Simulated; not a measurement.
# Quasiparticle gap of SnTe (puckered layers in the stacking of the orthorhombic crystal)

Aim: the quasiparticle gap of SnTe (puckered layers in the stacking of the orthorhombic crystal), starting from PBE.

Method: PBE, then G0W0 on it, plane waves, PAW.

## (1) Starting point

The cell holds 8 atoms: 4 Sn and 4 Te. Cell: a = 4.550 Å, b = 4.370 Å, c = 45.500 Å, α = 90.0°, β = 90.0°, γ = 90.0°. Regions: layer 1, 4 atoms (2 Sn and 2 Te); layer 2, 4 atoms (2 Sn and 2 Te). Vacuum lies along c.

The start is a generated structure, not a measured one. At the settings of the band run the largest force is still 0.06 eV/Å. Spin-orbit coupling is left out unless a step names it. The Coulomb interaction is cut off across the vacuum.

## (2) Relaxing the structure

The structure is relaxed first.

This step: DFT, PBE-D3(BJ), plane waves, PAW; PAW set soft_1.

input.yaml

```yaml
crystal:
  lattice:
    - [4.55, 0.0, 0.0]
    - [0.0, 4.37, 0.0]
    - [0.0, 0.0, 45.5]
  atoms:
    - { symbol: Sn, position: [0.09, 0.25, 0.3996725275] }
    - { symbol: Sn, position: [0.59, 0.75, 0.4690087912] }
    - { symbol: Te, position: [0.52, 0.75, 0.4065010989] }
    - { symbol: Te, position: [0.02, 0.25, 0.4621802198] }
    - { symbol: Sn, position: [0.91, 0.75, 0.6003274725] }
    - { symbol: Sn, position: [0.41, 0.25, 0.5309912088] }
    - { symbol: Te, position: [0.48, 0.25, 0.5934989011] }
    - { symbol: Te, position: [0.98, 0.75, 0.5378197802] }
  periodic: [true, true, false]
kpoints:
  mp_grid: { grid: [6, 6, 1] }
hamiltonian:
  xc: pbe
  dispersion: d3bj
  pseudopotentials: { kind: paw, paw: { folder: soft_1 } }
scf:
  occupations: { method: fermi_dirac, width: 0.02 }
relax:
  f_tol: 0.01
  max_steps: 100
  cell: {}
```

Run with:

```bash
dft run input.yaml --threads 3 --pin off --max-ram 92160MiB --backend cuda --events-out ev --progress --plain --runs-dir out --devices 1 --max-vram 13GiB
```

Numbers of over 12 decimals in the logs are rounded to 6 here.

The log of the run:

```text
GPUs: using 1 of 1 available (devices: 1).
Engine: dft, x86_64-unknown-linux-gnu
Pseudopotentials: kind: paw
Pseudopotential: Sn, paw, valence charge 14, recommended cutoff 420 eV (normal), soft_1/Sn.paw
Pseudopotential: Te, paw, valence charge 16, recommended cutoff 420 eV (normal), soft_1/Te.paw
Functional definition: PBE
  parameter kappa = 0.804
  parameter beta = 0.066725
  exchange = pbe_x(kappa = kappa, mu = beta*pi^2/3)
  correlation = pbe_c(beta = beta)
device memory: the entry about to start is reckoned to put 6.1 GiB on a device that reports 45.3 GiB free (of which the cap on the GPU budget leaves the run 13.0 GiB)
GPU FFT provider: cuFFT
GPU libraries: cuBLAS 13.8.2, cuFFT 12.4.0, cuSOLVER 12.3.4
Crystal: 8 atoms, lattice volume = 904.699 Å³
Basis set: ecut = 420 eV, 17793 PW (Γ), exchange–correlation on 64×60×640 points (8 copies of the dense FFT grid, shifted against one another)
Bands: 72, of which v1, the nominal top of the filled ones, is band 60 counted from 1 (59 counted from 0)
Symmetry: 4 space group operations
Space group: P21/m (ITA 11), of the structure as read, at distance tolerance 9.7e-5 Å
k-points: 16 of 36
Non-local potential: Sn, projectors of the file, l = 0: 2, l = 1: 2, l = 2: 2, l = 3: 1
Non-local potential: Te, projectors of the file, l = 0: 2, l = 1: 2, l = 2: 2, l = 3: 1
PAW form: soft (Blöchl's): semilocal exchange-correlation on the pseudo side does not see the compensation charge
PAW one-centre angular grid: Sn, 590 points (default); XC on 64 Gauss nodes
PAW one-centre angular grid: Te, 590 points (default); XC on 64 Gauss nodes
Initial density: superposition of atomic densities (neutral atoms: chi_scale 0, normalization atom)
Initial wavefunctions: pseudopotential atomic-orbital guess
GPU buffer pool allocated for 307200 grid points (all kernels)
GPU transforms: local potential and band sums: pruned to the plane-wave sphere, on 32×30×320
Functional: x = pbe(κ = 0.804, μ = 0.219515), c = pbe(β = 0.066725)
iter 1 solved again at ethr=1.05e-3 eV; its pass at ethr=3.10e-3 eV (dr2=1.26e0 eV) is discarded
SCF iter   1: F=—  HF=-52021.831802 eV  |F-HF|=—  |Δ(HF+E_count)|=         —  Δρ=8.80e-3  dr2=1.28e0  ethr=1.05e-3  ⟨swp⟩=3.2  Hψ=8587  notcnv=0  defer=2
preconditioner: auto → Resta (q_TF=auto, 1.948 Å⁻¹)  ε∞=1.9  [insulator: Δε(μ)=0.694 eV  Ē_g=8.107 eV  σ=0.020 eV  W_gap=1.00  n_scr=104 (ndim 8)  ℏωp=7.8 eV  f_vac=0.705  D(μ)=0.00/eV (n_scr^D=0)  ε∞_Penn≈1.9  vacuum switching on, ρ_ref=4.8e-3 e/Å³]
SCF iter   2: F=—  HF=-52021.620965 eV  |F-HF|=—  |Δ(HF+E_count)|=   2.11e-1  Δρ=4.56e-3  dr2=4.23e-1  ethr=1.05e-3  ⟨swp⟩=5.2  Hψ=2340  notcnv=0  defer=16
SCF iter   3: F=—  HF=-52021.672656 eV  |F-HF|=—  |Δ(HF+E_count)|=   5.17e-2  Δρ=2.86e-3  dr2=8.73e-1  ethr=3.53e-4  ⟨swp⟩=5.1  Hψ=2091  notcnv=0  defer=71
SCF iter   4: F=—  HF=-52021.590880 eV  |F-HF|=—  |Δ(HF+E_count)|=   8.18e-2  Δρ=1.37e-3  dr2=2.35e-2  ethr=3.53e-4  ⟨swp⟩=4.4  Hψ=1664  notcnv=0  defer=91
SCF iter   5: F=—  HF=-52021.591430 eV  |F-HF|=—  |Δ(HF+E_count)|=   5.49e-4  Δρ=2.99e-4  dr2=8.84e-4  ethr=1.96e-5  ⟨swp⟩=3.3  Hψ=2045  notcnv=0  defer=93
SCF iter   6: F=—  HF=-52021.591903 eV  |F-HF|=—  |Δ(HF+E_count)|=   4.74e-4  Δρ=1.23e-4  dr2=1.01e-4  ethr=7.37e-7  ⟨swp⟩=3.2  Hψ=2313  notcnv=0  defer=93
SCF iter   7: F=—  HF=-52021.591787 eV  |F-HF|=—  |Δ(HF+E_count)|=   1.16e-4  Δρ=3.58e-5  dr2=1.63e-5  ethr=8.38e-8  ⟨swp⟩=3.1  Hψ=2337  notcnv=0  defer=93
SCF iter   8: F=—  HF=-52021.592533 eV  |F-HF|=—  |Δ(HF+E_count)|=   7.45e-4  Δρ=9.97e-6  dr2=8.43e-7  ethr=1.36e-8  ⟨swp⟩=3.0  Hψ=2283  notcnv=0  defer=93
SCF iter   9: F=—  HF=-52021.592533 eV  |F-HF|=—  |Δ(HF+E_count)|=   6.10e-7  Δρ=3.44e-6  dr2=1.37e-7  ethr=7.03e-10  ⟨swp⟩=3.2  Hψ=2366  notcnv=0  defer=93
SCF iter  10: F=-52021.592533 eV  HF=-52021.592533 eV  |F-HF|=1.75e-10  |Δ(HF+E_count)|=   1.15e-8  Δρ=7.81e-7  dr2=6.68e-9  ethr=8.33e-11  ⟨swp⟩=7.4  Hψ=4724  notcnv=0
SCF 1 converged in 10 iterations: F = -52021.592533 eV  dr2 = 6.68e-9
  greatest PAW one-centre occupation: 0.998 electrons in one spin orbital (limit 2), on the Te atom at site 7 (counted from 0), in its partial waves of l = 2
relax step   1: F+E_penalty+E_count = -52021.59253329 eV  Δ(F+E_penalty+E_count) = +0.000e0 eV  max|allowed force component| = 4.843e-1 eV/Å  Δτ_max = 0.0000 Å  P = +4.338 N/m  Ω = 904.699 Å³  fix = [c, alpha, beta]  reactions: c +0.000 N/m; beta +0.000 N/m/rad  (10 SCF iters, dr2 threshold 1.00e-7 eV, accepted)
[... from here on, the SCF cycles and remarks between the steps are left out ...]
relax step   2: F+E_penalty+E_count = -52021.73948576 eV  Δ(F+E_penalty+E_count) = -1.470e-1 eV  max|allowed force component| = 4.576e-1 eV/Å  Δτ_max = 0.1844 Å  P = -0.857 N/m  Ω = 956.205 Å³  energy of the carried Pulay correction = -1.559e-3 eV  fix = [c, alpha, beta]  reactions: c -0.000 N/m; beta -0.000 N/m/rad  (8 SCF iters, dr2 threshold 8.00e-7 eV, accepted)
[...]
relax step   8: F+E_penalty+E_count = -52021.86071167 eV  Δ(F+E_penalty+E_count) = -4.386e-4 eV  max|allowed force component| = 2.682e-2 eV/Å  Δτ_max = 0.0295 Å  P = +0.076 N/m  Ω = 971.331 Å³  energy of the carried Pulay correction = -1.990e-3 eV  fix = [c, alpha, beta]  reactions: c +0.000 N/m; beta -0.000 N/m/rad  (7 SCF iters, dr2 threshold 2.14e-7 eV, accepted)
relax step   9: F+E_penalty+E_count = -52021.86158658 eV  Δ(F+E_penalty+E_count) = -8.749e-4 eV  max|allowed force component| = 1.473e-2 eV/Å  Δτ_max = 0.0244 Å  P = -0.014 N/m  Ω = 972.590 Å³  energy of the carried Pulay correction = -2.026e-3 eV  fix = [c, alpha, beta]  reactions: c -0.000 N/m; beta -0.000 N/m/rad  (7 SCF iters, dr2 threshold 4.49e-8 eV, accepted)
relax step  10: F+E_penalty+E_count = -52021.86155613 eV  Δ(F+E_penalty+E_count) = +3.045e-5 eV  max|allowed force component| = 1.506e-2 eV/Å  Δτ_max = 0.0330 Å  P = +0.012 N/m  Ω = 972.180 Å³  energy of the carried Pulay correction = -2.014e-3 eV  fix = [c, alpha, beta]  (8 SCF iters, dr2 threshold 1.36e-8 eV, rejected (line search))
relax step  11: F+E_penalty+E_count = -52021.86191018 eV  Δ(F+E_penalty+E_count) = -3.236e-4 eV  max|allowed force component| = 1.526e-3 eV/Å  Δτ_max = 0.0096 Å  P = +0.017 N/m  Ω = 971.806 Å³  energy of the carried Pulay correction = -2.004e-3 eV  fix = [c, alpha, beta]  reactions: c +0.000 N/m; beta -0.000 N/m/rad  (10 SCF iters, accepted)
relax step  12: F+E_penalty+E_count = -52021.86374710 eV  Δ(F+E_penalty+E_count) = -1.837e-3 eV  max|allowed force component| = 1.436e-3 eV/Å  Δτ_max = 0.0000 Å  P = +0.013 N/m  Ω = 971.806 Å³  fix = [c, alpha, beta]  reactions: c +0.000 N/m; beta -0.000 N/m/rad  stress off target by 1.33e-2 N/m on what of the cell is left free  SCF on the basis re-selected at this cell (its energy is not comparable with the rows above)  (8 SCF iters)
basis re-selected at this cell: Δ(F+E_penalty+E_count) = -1.837e-3 eV, ΔP = -0.005 N/m vs the last step (what re-selecting the basis moved, of the pressure what is left beyond the Pulay correction that the steps carried, after the strain that the cell walked since its last selection, with what the two solves' SCF thresholds leave and, on support functions, any second-order correction that the steps lacked; it is no measure of the basis error at this ecutwfc). The dense FFT grid was sized anew with the basis: this SCF ran on 32×32×320 points, the steps before it on 32×30×320, so part of this shift can come from that change (see relax.cell in the input reference). [rest of the remark cut]
dispersion: the relaxed geometry stands within reach of a switch of an atom's C6, across which e_disp changes (each atom's share, over what another start of this relaxation can change, by strains that relax.cell.fix and crystal.periodic leave, which move a neighbour at the mean distance by 0.05 Å at the most, and each atom moved with its periodic images by 0.025 Å at the most, and none along a coordinate that relax.c [...]
SCF converged after 8 iterations
Free energy (F): -52021.863747 eV
Harris-Foulkes:  -52021.863747 eV  (|F-HF|=1.64e-9)
Internal energy: -52021.863747 eV  (E = F + TS)
E sigma→0 (E₀):  -52021.863747 eV
Fermi energy:    -3.892696 eV
--- Per-component energies (eV) ---
  E_band       = -3021.288999
  E_kinetic    = 1349.812072
  E_local      = -461262.656209  (includes V_loc(G=0)·N_el)
  E_nonlocal   = 844.340798
  E_hartree    = 229821.603602
  E_xc         = -989.309926
  E_vxc        = -722.439777  (∫ρ·V_xc dr)
  E_paw        = -36159.320045  (= ΣΔE_a)
  E_vpaw       = -2873.555822  (= ΣTr[D̂ρ^β])
  E_aug_tail   = 0.001535  (compensation charges beyond the density's cutoff)
  E_ewald      = 214376.255289
  E_disp       = -2.590864  (pairwise vdW)
  E_smearing   = -0.000000  (= −TS)
  E_closure    = 0.000000  (closes the sum)
  Σ components = -52021.863747   (vs F -52021.863747, Δ=0.00e0)
--- Forces (eV/Å), atoms counted from 1 ---
  atom   1  Sn     0.00014159     0.00000000    -0.00052669
  atom   2  Sn    -0.00143568     0.00000000     0.00009680
  atom   3  Te    -0.00014034     0.00000000     0.00015260
  atom   4  Te    -0.00071817     0.00000000     0.00136512
  atom   5  Sn    -0.00014159     0.00000000     0.00052669
  atom   6  Sn     0.00143568     0.00000000    -0.00009680
  atom   7  Te     0.00014034     0.00000000    -0.00015260
  atom   8  Te     0.00071817     0.00000000    -0.00136512
  max |Σ_I F_I| component: 2.17e-19 eV/Å
--- 2D stress c σ (N/m, compression-positive) ---
        0.013263      -0.000000       0.000000
       -0.000000       0.011833      -0.000000
        0.000000      -0.000000       0.000000
  P = ½ c Tr σ = 0.0125 N/m
--- Band table (eV; the first three rows and the last of 16) ---
  k-point 0: bands = [... 56 lower, -5.8956, -5.8028, -5.0869, -4.8037, -3.3195, -2.0420, -1.7596 (-1.7596°), -1.6807 (-1.6807°), ... 8 higher]
  k-point 1: bands = [... 56 lower, -5.5808, -5.4947, -5.0456, -4.9761, -3.2706, -2.1481, -1.9325, -1.8073, ... 8 higher]
  k-point 2: bands = [... 56 lower, -5.3967, -5.3427, -4.8186, -4.6668, -3.3173, -3.1677, -2.9110, -2.8008, ... 8 higher]
  k-point 15: bands = [... 56 lower, -6.0324, -6.0324, -5.7972, -5.7972, -1.8440, -1.8440, -1.7085, -1.7085, ... 8 higher]
  ° read free of the cell's end (the report's vacuum.weakly_bound_levels)
--- Relaxed structure (11 steps of the walk, 9 accepted, 1 SCFs on fresh bases) ---
  F+E_penalty+E_count = -52021.86374710 eV   max|allowed force component| = 1.436e-3 eV/Å   (the final SCF, on the basis selected at the relaxed cell)
  cell:  # Å, volume = 971.8063 Å³
    - [4.699603, 0, 0]
    - [0, 4.544720, 0]
    - [0, 0, 45.5]
  atoms:
    - { symbol: Sn, position: [0.079407, 0.25, 0.399888] }
    - { symbol: Sn, position: [0.581346, 0.75, 0.463789] }
    - { symbol: Te, position: [0.517506, 0.75, 0.399160] }
    - { symbol: Te, position: [0.015813, 0.25, 0.463878] }
    - { symbol: Sn, position: [0.920593, 0.75, 0.600112] }
    - { symbol: Sn, position: [0.418654, 0.25, 0.536211] }
    - { symbol: Te, position: [0.482494, 0.25, 0.600840] }
    - { symbol: Te, position: [0.984187, 0.75, 0.536122] }
```

Wall time 76 s (1 × NVIDIA H100 80GB HBM3 (shared by 6 runs) with 3 threads of AMD EPYC 7R13 (Zen 3), shared host); peak memory 1.2 GiB; 2.4 min of CPU time.

The steps of the relaxation:

```
step  energy less that of the first step (eV)  largest force component (eV/Å)  volume (Å³)
   1                                   0.0000                          0.4843       904.70
   2                                  -0.1470                          0.4576       956.20
   3                                  -0.2371                          0.1525       947.08
   4                                  -0.2354                          0.0929       981.32
   5                                  -0.2523                          0.0482       956.36
   6                                  -0.2609                          0.0374       960.70
   7                                  -0.2677                          0.0585       972.82
   8                                  -0.2682                          0.0268       971.33
   9                                  -0.2691                          0.0147       972.59
  10                                  -0.2690                          0.0151       972.18
  11                                  -0.2694                          0.0015       971.81
 12*                                  -0.2712                          0.0014       971.81
```

Relaxation steps marked * repeat the geometry before them on a plane-wave basis chosen anew for their cell, so energy and pressure can jump there. Relaxation steps 4, 10 were tried and not accepted.

The run keeps the 4 symmetry operations that it works with, so distortions that break them were not tested.

```
cell as run  before  after  change
      a (Å)   4.550  4.700  +3.3 %
      b (Å)   4.370  4.545  +4.0 %
```

The atoms that moved most (Å, along periodic axes as changes of fractional coordinates times the final cell, across vacuum about the mean position):

```
atom      dx     dy      dz  length
 Te7   0.012  0.000   0.334   0.334
 Te3  -0.012  0.000  -0.334   0.334
 Sn2  -0.041  0.000  -0.237   0.241
 Sn6   0.041  0.000   0.237   0.241
 Te8   0.020  0.000  -0.077   0.080
 Te4  -0.020  0.000   0.077   0.080
 Sn5   0.050  0.000  -0.010   0.051
 Sn1  -0.050  0.000   0.010   0.051
```

The program's warnings for this run: band table not solved further; dispersion switch in reach; relaxed geometry near dispersion switch.

[end of part 1 of 3]

[Paths, hosts, dates, memory and timing lines, banners, echoed tables and standing remarks are left out of the program output.]

[Logs are printed without paths, hosts, clocks, repeated set-up lines and the standing remarks that a program may print on its own settings, such as how far it seeks lower states.]

[Runs of the session that timed out or met a known fault of the program may be left out.]

[Cells called generated may have been cut or substituted from an entry of the Crystallography Open Database or the Materials Project.]

[Hosts, paths, dates, database ids (printed as entryN), source tags and the programs' standing remarks are cut or masked in the printed files.]
